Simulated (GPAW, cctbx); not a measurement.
# Bonding in NaVF3 as X-rays see it

Question: by how much does bonding change the X-ray structure factors of NaVF3, how firmly does DFT give the change, and what does a routine refinement make of it?

The structure was built from the perovskite structure type, with a starting volume within about 10 % of a database entry's, and then relaxed; it need not be the stable form. All numbers below are calculated.

**1. Find the equilibrium geometry**

The density hangs on the geometry, so cell and atoms are relaxed first, with the symmetry held. The cutoff is set higher than for the density because stress converges slowly with plane waves.

Settings: GPAW 26.7.0, PBE, 900 eV, 4×4×4 k-points, Fermi–Dirac width 0.05 eV, spin-polarised, BFGS to 0.03 eV/Å.

```text
cell
1.0
     4.181304641    0.000000000    0.000000000
     0.000000000    4.181304641    0.000000000
     0.000000000    0.000000000    4.181304641
Na V F
1 1 3
Direct
0.000000000 0.000000000 0.000000000
0.500000000 0.500000000 0.500000000
0.000000000 0.500000000 0.500000000
0.500000000 0.000000000 0.500000000
0.500000000 0.500000000 0.000000000
```

```console
$ OMP_NUM_THREADS=1 mpirun -n 4 gpaw python run.py > gpaw.log
```

```text
BFGS:    0      -27.759187        0.343455
BFGS:    1      -27.763112        0.326417
BFGS:    2      -27.772669        0.024219
cell  4.0994 4.0994 4.0994  90.00 90.00 90.00
volume 68.891 A^3, largest force 0.000 eV/A, largest stress 0.28 GPa
```

After 2 steps the volume has changed by -5.8 % and the energy by -0.013 eV; the largest stress left is 0.28 GPa. It took 42 s on 4 cores of Arm Neoverse V1 (shared host), peak memory 1.1 GiB.

Relaxed structure: Pm-3m (no. 221), a = 4.0994 Å, b = 4.0994 Å, c = 4.0994 Å, α = 90.00°, β = 90.00°, γ = 90.00°.

```
atom  mult.    x    y    z
  V1      1  1/2  1/2  1/2
 Na1      1    0    0    0
  F1      3    0  1/2  1/2
```

**2. The all-electron density**

X-rays see the whole electron density, so the PAW density is rebuilt with its core regions. Subtracting spherical free atoms from the same code cancels the cores and leaves the deformation density Δρ, the part due to bonding.

Settings: PBE, 550 eV, 5×5×5 k-points, Fermi–Dirac width 0.05 eV, spin-polarised; primitive cell of 5 atoms.

```console
$ OMP_NUM_THREADS=1 mpirun -n 4 gpaw python run.py > gpaw.log
```

```text
|iter:   1|       0s |  -28.104982 | -0.13 |       |  +2.0038|
|iter:   2|       1s |  -27.858653 | -1.84 | -1.01 |  +2.0536|
|iter:   3|       1s |  -27.382908 | -0.92 | -1.05 |  +2.6235|
...
|iter:   8|       5s |  -27.483012c| -5.69 | -3.45 |  +2.9821|
|iter:   9|       6s |  -27.483025c| -7.04 | -4.22c|  +2.9822|
|iter:  10|       6s |  -27.483022c| -7.93c| -4.74c|  +2.9822|
```

```text
grid (48, 48, 48)  electrons 61.000  moved by bonding 1.262 e
deformation density beyond 0.5 A of the nuclei: max 0.611, min -0.921 e/A^3
atom        x       y       z   Voronoi charge  moment
V 1    0.5000  0.5000  0.5000     -0.006       2.54
Na2    0.0000  0.0000  0.0000      0.373       0.00
F 3    0.0000  0.5000  0.5000     -0.123       0.03
F 4    0.5000  0.0000  0.5000     -0.123       0.03
F 5    0.5000  0.5000  0.0000     -0.123       0.03
mean inner potential of superposed free atoms 12.709 V
total magnetic moment 2.982 muB
```

Deformation density in a plane through the shortest contact of the V atom at the origin, in 0.01 e/Å³ (clipped at ±99); x from -1.6 to 3.6 Å, y from 2.4 down to -2.4 Å:

```text
 -2  -1   2  11   .   .  12   3  -1  -2  -2  -2  -2  -1   3  12
 -2  -1   3  12   .   .  11   4  -1  -2  -2  -2  -2   0   4   8
 -2  -2   1   8   6   4  10   2  -1  -2  -2  -2  -2  -1   2  12
 -1  -2  -2   1   4   4   1  -2  -2  -2  -1  -1  -2  -2  -2   2
  2  -1  -3  -2 -14 -16  -2  -3  -2   2   4   4   2  -2  -2  -3
 12   3  -4  11   .   .  16  -5   2  12   .   .  11   1  -4  22
  0   6 -14 -77   .   . -99 -17   4   8   .   .  12   2 -22 -99
 12   3  -4  11   .   .  16  -5   2  12   .   .  11   1  -4  22
  2  -1  -3  -2 -14 -16  -2  -3  -2   2   4   4   2  -2  -2  -3
 -1  -2  -2   1   4   4   1  -2  -2  -2  -1  -1  -2  -2  -2   2
 -2  -2   1   8   6   4  10   2  -1  -2  -2  -2  -2  -1   2  12
 -2  -1   3  12   .   .  11   4  -1  -2  -2  -2  -2   0   4   8
 -2  -1   2  11   .   .  12   3  -1  -2  -2  -2  -2  -1   3  12
```

Atoms in or within 0.15 Å of the plane: V (0.0, 0.0), F (2.0, 0.0), F (0.0, 2.0), F (0.0, -2.0) Å. Dots mark points within about 0.45 Å of a nucleus; large values next to them are atomic features.

F gains most (-0.12 e) and Na loses most (+0.37 e), as electronegativity suggests. Such charges fall far short of formal ones, since overlapping free atoms already put density on their neighbours. Along the shortest contact from the V atom at the map's origin, V–F at 2.05 Å, Δρ is -0.05 e/Å³ at the midpoint and highest, +0.15, 1.46 Å from V (points within 0.5 Å of a nucleus left out): density leaves the middle of this contact. At the midpoints of other shortest contacts it is -0.02 (Na–F, 2.90 Å) and -0.03 (F–F, 2.90 Å) e/Å³. Point values carry grid noise of about 0.01 e/Å³. The cell's moment is 2.98 μB; the largest inside an atomic sphere is 2.54 μB. The run needed 10 iterations, 13 s.

**3. From the density to structure factors**

The Fourier components of Δρ, added to those of the free atoms, give the static X-ray structure factors; the Mott–Bethe relation turns them into the Fourier components V of the potential that fast electrons feel.

```text
static structure factors of the conventional cell: F in electrons, V (Mott-Bethe) in volts
   h  k  l      d  |F| table  |F| free   |F| DFT   change   |V| free  |V| DFT  change %
   0  1  0  4.0994    18.236    18.208    18.657    0.449     3.122    2.620    -16.1
   0  1  1  2.8987    19.432    19.408    19.277   -0.131     3.126    3.199      2.3
   1  1  1  2.3668    11.071    10.973    11.443    0.470     1.501    1.326    -11.7
   0  2  0  2.0497    41.215    40.993    41.525    0.532     5.592    5.444     -2.7
   0  2  1  1.8333    12.985    12.944    13.109    0.165     1.801    1.765     -2.1
   1  2  1  1.6736    15.884    15.839    15.868    0.029     1.707    1.702     -0.3
   0  2  2  1.4494    32.314    32.234    32.370    0.136     4.020    4.001     -0.5
   1  2  2  1.3665    10.541    10.556    10.623    0.067     1.298    1.289     -0.6
   0  3  0  1.3665    10.541    10.556    10.463   -0.092     1.298    1.309      0.9
   0  3  1  1.2963    13.594    13.578    13.517   -0.062     1.277    1.284      0.5
   1  3  1  1.2360     5.105     5.081     5.112    0.031     1.008    1.005     -0.3
   2  2  2  1.1834    26.814    26.827    26.905    0.078     3.184    3.177     -0.2
   0  3  2  1.1370     9.106     9.146     9.148    0.002     1.020    1.019     -0.0
   1  3  2  1.0956    11.955    11.957    11.993    0.036     1.042    1.039     -0.3
```

The largest X-ray change is +0.53 e on 020, 1.3 % of |F|. For electrons V goes as (Z − F)/g², so a change of F counts against Z − F, which is small at low angle and wherever the atoms' terms cancel: |V| of 010 moves by -16.1 % (3.12 to 2.62 V) against +2.5 % in |F|. The tabulated Hartree–Fock atoms differ from the free DFT atoms by up to 0.22 e, so the choice of reference atom matters too.

**4. The functional ladder**

The same geometry is run with other functionals, to see whether the bonding signal is larger than the spread between approximations. Free atoms are LDA for LDA and PBE otherwise; meta-GGAs and hybrids keep PBE cores. Any other changed setting is in the row's label.

```
   run  ΔF 020 (e)  ΔF 111 (e)  ΔF 010 (e)  q(F) (e)  moved (e)  time
   PBE      +0.532      +0.470      +0.449    -0.123      1.262  13 s
   LDA      +0.461      +0.426      +0.400    -0.119      1.165  11 s
r2SCAN      +0.621      +0.532      +0.478    -0.135      1.392  39 s
```

At the base's settings ΔF(020) spans +0.461 to +0.621 e, a spread of 30 % of the PBE value; over the three listed reflections the spread is at most 30 %, so the sign holds and the size hangs on the functional. Times are from shared hosts.

**5. Refining ordinary atoms against data with bonding**

Routine crystallography fits spherical atoms. To see the bias, intensities are simulated from tabulated atoms plus the DFT change ΔF, so that bonding alone can misfit (2324 reflections of the full sphere, merged to the counts below, to 0.5 Å, 1.5 % proportional noise plus counting noise, assumed isotropic U as listed, Δρ smeared by the mean U) and refined with cctbx over different ranges.

| range | data | R1 | GooF | U V1 (true 0.0048) | U Na1 (true 0.006) | U F1 (true 0.0063) | largest shift (Å) | Δρ max, min (e/Å³) |
| --- | --- | --- | --- | --- | --- | --- | --- | --- |
| all data | 86 | 0.0104 | 3.78 | 0.0048 | 0.0060 | 0.0062 | 0.0000 | 0.52, -0.64 |
| low resolution, d > 0.84 | 23 | 0.0079 | 3.81 | 0.0054 | 0.0067 | 0.0069 | 0.0000 | 0.12, -0.13 |
| high order, d < 0.75 | 54 | 0.0102 | 3.48 | 0.0047 | 0.0059 | 0.0061 | 0.0000 | 0.31, -0.54 |
| occupancies free, d > 0.7 | 38 | 0.0084 | 3.86 | 0.0050 | 0.0060 | 0.0072 | 0.0000 | 0.20, -0.28 |

With all data GooF is 3.78, so the misfit of spherical atoms stands above the noise; the top residual peak lies 0.56 Å from V and 1.79 Å from F. No U is off by more than 3 s.u. at low resolution. Symmetry fixes every coordinate, so the shifts are zero by construction. With V1 held at 1 and the scale free, the other occupancies refine to Na1 0.997(0.008) and F1 1.019(0.007), within three s.u. of full.

**6. Answer**

Bonding moves 1.26 e in the primitive cell of NaVF3 and changes the structure factors of the conventional cell in the table above by at most 0.53 e (020, 1.3 %), and among reflections above 2 % of the strongest by up to 4.3 % (111). The shortest bond, V–F, has Δρ = -0.05 e/Å³ at its midpoint, a depletion. At the base's settings ΔF(020) spans +0.461 to +0.621 e, a spread of 30 % of the PBE value; over the three listed reflections the spread is at most 30 %, so the sign holds and the size hangs on the functional. With all data GooF is 3.78, so the misfit of spherical atoms stands above the noise. Limits: static density, frozen cores, no spin–orbit coupling; a ferromagnetic start is the only order tried, and the real ground state may be antiferromagnetic or insulating; no Hubbard U on V.

[Outputs are excerpts: Python notices, other lines and further rows are left out; steps that failed or that the build refused (PBEsol, TPSS) are not shown.]

[Logs are printed without paths, hosts, clocks, repeated set-up lines and the standing remarks that a program may print on its own settings, such as how far it seeks lower states.]
